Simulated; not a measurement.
**Ir wire along [110], 4 atoms a period: bands by functional and under strain**

Aim: is the Ir wire along [110], 4 atoms a period a metal or a semiconductor?

Program: an electronic-structure code. Level of theory: DFT PBE, plane waves, PAW; relaxation of a wire's period, in the first sound run; inputs show where later runs differ. Results are calculated unless marked as measured.

Most raw output is cut from this account.

## 1. The structure

The cell holds 4 atoms: 4 Ir. Cell: a = 8.735 Å, b = 10.905 Å, c = 2.737 Å, α = 90.0°, β = 90.0°, γ = 90.0°. Vacuum lies along a and b. The structure's axis is c.

## 2. Relaxing the period

Band widths follow the bond lengths, so the wire is relaxed first. The atoms and the third cell vector are free; the box across stays fixed as vacuum. Moments are seeded so that a magnetic state can form if it lies lower. A Fermi-Dirac smearing is set since the result may be a metal. The pressure printed is a third of the stress's trace over the whole box, vacuum included; only the stress along the axis is relaxed.

input.yaml

```yaml
crystal:
  lattice:
    - [8.735, 0.0, 0.0]
    - [0.0, 10.905, 0.0]
    - [0.0, 0.0, 2.7365032432]
  atoms:
    - { symbol: Ir, position: [0.389238695, 0.437253702, 0.0], spin: 0.8 }
    - { symbol: Ir, position: [0.610761305, 0.311783586, 0.5], spin: 0.8 }
    - { symbol: Ir, position: [0.610761305, 0.562723819, 0.5], spin: 0.8 }
    - { symbol: Ir, position: [0.389238695, 0.688193935, 0.0], spin: 0.8 }
magnetization:
  spin_polarized: true
kpoints:
  mp_grid: { grid: [1, 1, 30] }
scf:
  occupations: { method: fermi_dirac, width: 0.05 }
hamiltonian:
  xc: pbe
relax:
  cell: { fix: [a, b, alpha, beta, gamma] }
  max_steps: 60
```

Command:

```sh
$ dft run input.yaml --threads 8 --pin off --max-ram 16384MiB --backend cpu --events-out ev --progress --plain --runs-dir out
```

It took 51 s on 8 threads of Intel Xeon 6975P-C (Granite Rapids), shared host; peak memory 1 GiB.

The steps of the relaxation:

```
step  energy less that of the first step (eV)  largest force component (eV/Å)  pressure (GPa)  volume (Å³)
   1                                   0.0000                          2.2931           -6.98       260.67
   2                                  -0.8198                          2.3676            2.04       251.28
   3                                  -1.1766                          0.4944           -0.89       243.61
   4                                  -1.2161                          0.2384            0.03       241.27
   5                                  -1.2268                          0.0714            0.10       241.19
   6                                  -1.2297                          0.0967           -0.21       241.14
   7                                  -1.2302                          0.0420           -0.07       241.14
   8                                  -1.2319                          0.0061           -0.01       241.14
   9                                  -1.2289                          0.2269           -0.55       241.13
  10                                  -1.2327                          0.0120            0.01       241.13
  11                                  -1.2338                          0.0568           -0.14       241.11
  12                                  -1.2342                          0.0575           -0.15       241.15
  13                                  -1.2353                          0.0137           -0.01       241.14
  14                                  -1.2341                          0.1379           -0.32       241.05
  15                                  -1.2355                          0.0154           -0.01       241.16
  16                                  -1.2357                          0.0609           -0.15       241.14
  17                                  -1.2359                          0.0055           -0.03       241.12
  18                                  -1.2360                          0.0091           -0.04       241.13
  19                                  -1.2361                          0.0267           -0.08       241.13
  20                                  -1.2362                          0.0060           -0.03       241.13
 21*                                  -1.2325                          0.0061           -0.02       241.13
```

Relaxation steps marked * repeat the geometry before them on a plane-wave basis chosen anew for their cell, so energy and pressure can jump there. Relaxation steps 9, 14 were tried and not accepted.

Forces are held to the 4 operations that the run works with; a distortion that breaks them can't arise in this run.

```
cell as run  before  after  change
      c (Å)   2.737  2.531  -7.5 %
```

The atoms that moved most (Å, along periodic axes as changes of fractional coordinates times the final cell, across vacuum about the mean position):

```
atom      dx      dy     dz  length
 Ir2   0.536   0.587  0.000   0.794
 Ir4  -0.536  -0.587  0.000   0.794
 Ir1   0.220  -0.242  0.000   0.327
 Ir3  -0.220   0.242  0.000   0.327
```

Numbers from this step:

```yaml
energy_at_zero_smearing: -47732.8795 eV
total_moment: 1.526 μB
absolute_moment: 1.548 μB
cell_length_along_the_wire: 2.531 Å
```

Site moment by atom:

```
atom  site moment (μB)
 Ir1             0.337
 Ir2             0.286
 Ir3             0.337
 Ir4             0.286
```

The cell's length comes to 2.531 Å with an absolute moment of 1.55 μB a cell.

## 3. Bands of the perfect wire

This step: DFT PBE, plane waves, PAW; channels and complex bands of a perfect wire.

At the relaxed period the Bloch states of the perfect wire are found at each energy: those that move forward count the open channels, and those that decay describe how a disturbance dies away inside the wire itself. An energy step of 0.035 eV is under the 0.039 eV that the program asks for its thermal average at 300 K.

input.yaml

```yaml
crystal:
  lattice:
    - [8.735, 0.0, 0.0]
    - [0.0, 10.905, 0.0]
    - [0.0, 0.0, 2.5313855506]
  atoms:
    - { symbol: Ir, position: [0.414420662, 0.415066325, 0.0], spin: 0.34 }
    - { symbol: Ir, position: [0.672075745, 0.365588003, 0.5], spin: 0.29 }
    - { symbol: Ir, position: [0.585579338, 0.584911196, 0.5], spin: 0.34 }
    - { symbol: Ir, position: [0.327924255, 0.634389518, 0.0], spin: 0.29 }
magnetization:
  spin_polarized: true
kpoints:
  mp_grid: { grid: [1, 1, 32] }
  band_path: { path: ["Γ", Z], npoints: 50 }
scf:
  occupations: { method: fermi_dirac, width: 0.05 }
hamiltonian:
  xc: pbe
output:
  transmission:
    e_range: [-2, 2]
    de: 0.035
    kmesh: [1, 1]
    reduced_basis: true
    leads: [[0, 0]]
  dos: { e_range: [-5, 4] }
  write_potential: true
  write_density: true
  volumetric_format: npy
  elf: true
```

Elapsed: 2.2 min, on 8 threads; peak memory 2.6 GiB.

This step gave:

| Item | Value |
| --- | --- |
| energy at zero smearing | -47732.8782 eV |
| total moment | 1.474 μB |
| absolute moment | 1.496 μB |
| channels at the energy nearest the Fermi level, spin up | 6 |
| channels at the energy nearest the Fermi level, spin down | 10 |
| conductance of the lead as this run defines it | 7.647 G₀ |
| band gap | 0 eV |

Table of open channels of the lead by energy, zero at the Fermi level:

```
energy (eV)  spin up  spin down
     -2.000        4          4
     -1.895        4          4
     -1.790        8          4
     -1.685        8          8
     -1.615        8          8
     -1.510        9          8
     -1.405        7          8
     -1.300        7         10
     -1.195        8          7
     -1.090        8          7
     -0.985        8          7
     -0.915       10          8
     -0.810        8          8
     -0.705        9         10
     -0.600        8          8
     -0.495        6          9
     -0.390        9         10
     -0.285       10          6
     -0.215        8          7
     -0.110        6          9
     -0.005        6         10
      0.100        6          8
      0.205        6          6
      0.310        6          6
      0.415        6          6
      0.485        6          6
      0.590        6          5
      0.695        5          6
      0.800        5          6
      0.905        7          5
      1.010        6          5
      1.115        6          7
      1.185        6          7
      1.290        3          6
      1.395        5          6
      1.500        4          4
      1.605        4          5
      1.710        4          4
      1.815        5          4
      1.885        5          4
```

Spin up; the slowest values at each energy, most degenerate partners merged, listed up to 1.5 1/Å. Im kz of the slowest decaying states against energy, zero at the Fermi level:

```
energy (eV)  decay 1 (Å⁻¹)  decay 2 (Å⁻¹)  decay 3 (Å⁻¹)  decay 4 (Å⁻¹)
     -2.000         0.0707         0.0750          0.249          0.267
     -1.790         0.0899          0.283          0.289          0.322
     -1.615         0.0285         0.0425          0.234          0.294
     -1.405         0.0241         0.0367         0.0945          0.157
     -1.195          0.112          0.112          0.204          0.217
     -0.985         0.0119          0.107          0.162          0.288
     -0.810         0.0450         0.0566         0.0779          0.254
     -0.600         0.0561         0.0636          0.139          0.169
     -0.390         0.0924          0.176          0.190          0.354
     -0.215         0.0406          0.164          0.195          0.320
     -0.005         0.0902          0.139          0.219          0.326
      0.205          0.153          0.170          0.276          0.279
      0.415         0.0395          0.207          0.216          0.258
      0.590         0.0999          0.163          0.211          0.353
      0.800         0.0911          0.129          0.171          0.220
      1.010         0.0309          0.160          0.195          0.246
      1.185          0.103          0.123          0.240          0.289
      1.395         0.0886          0.112          0.140          0.304
      1.605         0.0635          0.111          0.128          0.224
      1.815          0.113          0.143          0.284          0.378
```

Spin down; the slowest values at each energy, most degenerate partners merged, listed up to 1.5 1/Å. Im kz of the slowest decaying states against energy, zero at the Fermi level:

```
energy (eV)  decay 1 (Å⁻¹)  decay 2 (Å⁻¹)  decay 3 (Å⁻¹)  decay 4 (Å⁻¹)
    -2.0000         0.0677          0.115          0.261          0.316
    -1.7550         0.0572         0.0629          0.207          0.268
    -1.5100         0.0682          0.246          0.280          0.320
    -1.2650         0.0247         0.0925          0.202          0.287
    -0.9850        0.00941          0.118          0.128          0.217
    -0.7400          0.109          0.168          0.316          0.320
    -0.4950         0.0289         0.0384         0.0850          0.268
    -0.2500         0.0649          0.125          0.172          0.176
    -0.0050          0.205          0.212          0.356          0.435
     0.2400         0.0863         0.0906          0.209          0.242
     0.4850         0.0888          0.146          0.258          0.282
     0.7650          0.101          0.162          0.194          0.250
     1.0100         0.0871          0.136          0.203          0.208
     1.2550         0.0463          0.175          0.175          0.275
     1.5000         0.0449         0.0613          0.104          0.264
     1.7450         0.0530          0.106          0.109          0.198
```

Electronic bands along the path, in eV, zero at the Fermi level:

```
  point  up 34  up 35  up 36  up 37  down 32  down 33  down 34  down 35
      Γ  -0.33   0.36   0.41   0.64    -0.48    -0.27    -0.01     0.53
halfway  -0.78  -0.48  -0.07   0.42    -0.96    -0.69    -0.51    -0.11
      Z  -0.22   1.26   1.26   3.54    -0.06     0.21     0.21     1.47
```

Spin density in the ca plane at fractional y = 0.366, with atoms of Ir within 0.2 Å of it.

Values in e/Å³, 24 rows by 13 columns, each cell a mean:
```
0.00 0.00 0.00 0.00 0.00 0.00 0.00 0.00 0.00 0.00 0.00 0.00 0.00
0.00 0.00 0.00 0.00 0.00 0.00 0.00 0.00 0.00 0.00 0.00 0.00 0.00
0.00 0.00 0.00 0.00 0.01 0.01 0.01 0.01 0.01 0.01 0.00 0.00 0.00
0.01 0.01 0.01 0.01 0.02 0.02 0.02 0.02 0.02 0.02 0.01 0.01 0.01
0.01 0.01 0.01 0.02 0.04 0.06 0.08 0.08 0.06 0.04 0.02 0.01 0.01
0.01 0.01 0.02 0.03 0.07 0.13 0.20 0.20 0.13 0.07 0.03 0.02 0.01
0.00 0.01 0.01 0.02 0.03 0.08 0.17 0.17 0.08 0.03 0.02 0.01 0.01
0.00 0.00 0.01 0.03 0.03 0.04 0.09 0.09 0.04 0.03 0.03 0.01 0.00
0.00 0.00 0.01 0.02 0.03 0.10 0.20 0.20 0.10 0.03 0.02 0.01 0.00
0.00 0.00 0.00 0.01 0.04 0.13 0.22 0.22 0.13 0.04 0.01 0.00 0.00
0.00 0.00 0.00 0.00 0.01 0.03 0.05 0.05 0.03 0.01 0.00 0.00 0.00
0.01 0.01 0.01 0.01 0.00 0.00 0.00 0.00 0.00 0.00 0.01 0.01 0.01
0.06 0.07 0.08 0.06 0.03 0.01 0.00 0.00 0.01 0.03 0.06 0.08 0.07
0.10 0.12 0.13 0.09 0.04 0.01 0.00 0.00 0.01 0.04 0.09 0.13 0.12
0.08 0.08 0.06 0.04 0.01 0.00 0.00 0.00 0.00 0.01 0.04 0.06 0.08
0.09 0.08 0.05 0.02 0.01 0.00 0.00 0.00 0.00 0.01 0.02 0.05 0.08
0.05 0.04 0.03 0.02 0.01 0.00 0.00 0.00 0.00 0.01 0.02 0.03 0.04
0.02 0.01 0.01 0.01 0.00 0.00 0.00 0.00 0.00 0.00 0.01 0.01 0.01
0.00 0.00 0.00 0.00 0.00 0.00 0.00 0.00 0.00 0.00 0.00 0.00 0.00
0.00 0.00 0.00 0.00 0.00 0.00 0.00 0.00 0.00 0.00 0.00 0.00 0.00
0.00 0.00 0.00 0.00 0.00 0.00 0.00 0.00 0.00 0.00 0.00 0.00 0.00
0.00 0.00 0.00 0.00 0.00 0.00 0.00 0.00 0.00 0.00 0.00 0.00 0.00
0.00 0.00 0.00 0.00 0.00 0.00 0.00 0.00 0.00 0.00 0.00 0.00 0.00
0.00 0.00 0.00 0.00 0.00 0.00 0.00 0.00 0.00 0.00 0.00 0.00 0.00
```
Columns run along c (2.5 Å), rows up along a (8.7 Å). Atoms in or near the plane, at fractional coordinates: Ir at (0.50, 0.67).

ELF in the ca plane at fractional y = 0.366, with atoms of Ir within 0.2 Å of it. It is the smooth field of the valence electrons, not physical close to the nuclei.

Values, 24 rows by 13 columns, each cell a mean:
```
0.02 0.02 0.02 0.02 0.02 0.01 0.01 0.01 0.01 0.02 0.02 0.02 0.02
0.07 0.07 0.06 0.06 0.05 0.05 0.05 0.05 0.05 0.05 0.06 0.06 0.07
0.16 0.15 0.13 0.11 0.10 0.09 0.09 0.09 0.09 0.10 0.11 0.13 0.15
0.28 0.26 0.22 0.18 0.16 0.15 0.15 0.15 0.15 0.16 0.18 0.22 0.26
0.38 0.35 0.28 0.23 0.22 0.23 0.24 0.24 0.23 0.22 0.23 0.28 0.35
0.43 0.38 0.30 0.30 0.38 0.47 0.52 0.52 0.47 0.38 0.30 0.30 0.38
0.40 0.35 0.35 0.49 0.62 0.65 0.63 0.63 0.65 0.62 0.49 0.35 0.35
0.35 0.32 0.39 0.58 0.67 0.59 0.40 0.40 0.59 0.67 0.58 0.39 0.32
0.31 0.28 0.32 0.50 0.64 0.64 0.57 0.57 0.64 0.64 0.50 0.32 0.28
0.31 0.29 0.27 0.33 0.43 0.51 0.54 0.54 0.51 0.43 0.33 0.27 0.29
0.32 0.33 0.34 0.34 0.33 0.32 0.32 0.32 0.32 0.33 0.34 0.34 0.33
0.32 0.32 0.31 0.32 0.33 0.33 0.33 0.33 0.33 0.33 0.32 0.31 0.32
0.55 0.54 0.48 0.38 0.29 0.28 0.31 0.31 0.28 0.29 0.38 0.48 0.54
0.67 0.67 0.62 0.50 0.36 0.31 0.35 0.35 0.31 0.36 0.50 0.62 0.67
0.66 0.65 0.58 0.46 0.35 0.35 0.42 0.42 0.35 0.35 0.46 0.58 0.65
0.52 0.50 0.42 0.34 0.32 0.38 0.46 0.46 0.38 0.32 0.34 0.42 0.50
0.34 0.33 0.30 0.30 0.32 0.39 0.45 0.45 0.39 0.32 0.30 0.30 0.33
0.26 0.26 0.26 0.26 0.29 0.33 0.36 0.36 0.33 0.29 0.26 0.26 0.26
0.19 0.19 0.19 0.19 0.20 0.21 0.22 0.22 0.21 0.20 0.19 0.19 0.19
0.12 0.12 0.11 0.11 0.11 0.11 0.12 0.12 0.11 0.11 0.11 0.11 0.12
0.05 0.05 0.05 0.05 0.05 0.05 0.04 0.04 0.05 0.05 0.05 0.05 0.05
0.01 0.01 0.01 0.01 0.01 0.01 0.01 0.01 0.01 0.01 0.01 0.01 0.01
0.00 0.00 0.00 0.00 0.00 0.00 0.00 0.00 0.00 0.00 0.00 0.00 0.00
0.00 0.00 0.00 0.00 0.00 0.00 0.00 0.00 0.00 0.00 0.00 0.00 0.00
```
Columns run along c (2.5 Å), rows up along a (8.7 Å). Atoms in or near the plane, at fractional coordinates: Ir at (0.50, 0.67).

Valence density in the ca plane at fractional y = 0.366, with atoms of Ir within 0.2 Å of it. It is the smooth field of the valence electrons, not physical close to the nuclei.

Ten even steps from '0' (0.0 e/Å³) to '9' (9.0 e/Å³), each cell a mean:
```
0000000000000
0000000000000
0000000000000
0000000000000
0000000000000
0000122221000
0012478874210
0013699996310
0012578875210
0001233332100
0000000000000
0000000000000
3321000000123
6542100001245
5431000000134
2110000000011
0000000000000
0000000000000
0000000000000
0000000000000
0000000000000
0000000000000
0000000000000
0000000000000
```
Columns run along c (2.5 Å), rows up along a (8.7 Å). Atoms in or near the plane, at fractional coordinates: Ir at (0.50, 0.67).

By hand: the program gives 6.2200 × 10^14 S/m² over the cell's cross-section of 95.26 Å² = 9.526 × 10^-19 m², so one cell conducts 5.925 × 10^-4 S. Divided by G0 = 2e²/h = 7.748 × 10^-5 S this is 7.65 G0, a resistance of 1.69 kΩ.

At the computed energy nearest the Fermi level there are 6 spin-up and 10 spin-down channels, and the thermal average gives 7.65 G₀.

## 4. Another level of theory, level LDA, cutoff 420 eV

This step: DFT LDA, plane waves, PAW; bands of a perfect wire at the PBE geometry.

The atoms stay at the PBE geometry and the functional changes. At fixed atoms LDA and the gradient-corrected functionals usually give like bands; this run checks that. Against the first PBE run of this kind, the mesh along the wire has 24 points against 32.

input.yaml, the sections that differ from step 3:

```yaml
kpoints:
  mp_grid: { grid: [1, 1, 24] }
  band_path: { path: ["Γ", Z], npoints: 50 }
hamiltonian:
  xc: lda
# crystal, magnetization, scf: as in step 3
# output: removed
```

Elapsed: 5.1 s, on 8 threads; peak memory 0.95 GiB.

Numbers from this step:

```yaml
energy_at_zero_smearing: -46643.4421 eV
total_moment: 0.5243 μB
absolute_moment: 0.5273 μB
```

The electronic bands at the labelled points (eV, zero at the Fermi level):

```
  point  up 33  up 34  up 35  up 36  down 32  down 33  down 34  down 35
      Γ  -0.39  -0.22   0.44   0.48    -0.55    -0.32    -0.14     0.50
halfway  -0.81  -0.68  -0.32   0.05    -1.02    -0.74    -0.60    -0.22
      Z  -0.05  -0.05   1.31   1.31    -0.12     0.07     0.07     1.38
```

Site moment by atom:

```
atom  site moment (μB)
 Ir1             0.116
 Ir2             0.100
 Ir3             0.116
 Ir4             0.100
```

Bands cross the Fermi level, as under PBE at the relaxed period, with an absolute moment of 0.53 μB a cell.

## 5. Another level of theory, level PBEsol, cutoff 420 eV

This step: DFT PBEsol, plane waves, PAW; bands of a perfect wire at the PBE geometry.

Edit input.yaml of step 4 so:

```diff
@@ -18,2 +18,2 @@
 hamiltonian:
-  xc: lda
+  xc: pbesol
```

Elapsed: 5.8 s, on 8 threads; peak memory 0.95 GiB; 39 s of CPU time.

Bands cross the Fermi level, as under PBE at the relaxed period, with an absolute moment of 1.37 μB a cell.

## 6. Levels at the same atoms, level r2SCAN, cutoff 500 eV

This step: DFT r2SCAN, plane waves, PAW; bands of a perfect wire at the PBE geometry.

The atoms stay at the PBE geometry and the functional changes. r2SCAN also reads the kinetic-energy density; it often gives larger moments and wider gaps than PBE, at a higher cost. Against the first PBE run of this kind, the cutoff is 500 eV against 420 and the mesh along the wire has 24 points against 32.

Edit input.yaml of step 5 so:

```diff
@@ -18,2 +18,2 @@
 hamiltonian:
-  xc: pbesol
+  xc: r2scan
```

The job ended after 15 s (8 threads; peak memory 1.4 GiB).

Bands cross the Fermi level, as under PBE at the relaxed period, with an absolute moment of 2.08 μB a cell.

## 7. Levels at the same atoms, level PBE, no spin, cutoff 420 eV

This step: DFT PBE, plane waves, PAW; bands of a perfect wire at the PBE geometry.

The same atoms without spin show what the magnetic order does to the bands. Against the first PBE run of this kind, the mesh along the wire has 24 points against 32.

input.yaml, the sections that differ from step 6:

```yaml
crystal:
  lattice:
    - [8.735, 0.0, 0.0]
    - [0.0, 10.905, 0.0]
    - [0.0, 0.0, 2.5313855506]
  atoms:
    - { symbol: Ir, position: [0.414420662, 0.415066325, 0.0] }
    - { symbol: Ir, position: [0.672075745, 0.365588003, 0.5] }
    - { symbol: Ir, position: [0.585579338, 0.584911196, 0.5] }
    - { symbol: Ir, position: [0.327924255, 0.634389518, 0.0] }
hamiltonian:
  xc: pbe
# kpoints, scf: as in step 6
# magnetization: removed
```

It took 2.2 s on 8 threads; peak memory 0.81 GiB; 15 s of CPU time.

Bands cross the Fermi level, as under PBE at the relaxed period.

[end of part 1 of 2]

[Logs are printed without paths, hosts, clocks, repeated set-up lines and the standing remarks that a program may print on its own settings, such as how far it seeks lower states.]

[Hosts, paths, dates, database ids (printed as entryN), source tags and the programs' standing remarks are cut or masked in the printed files.]
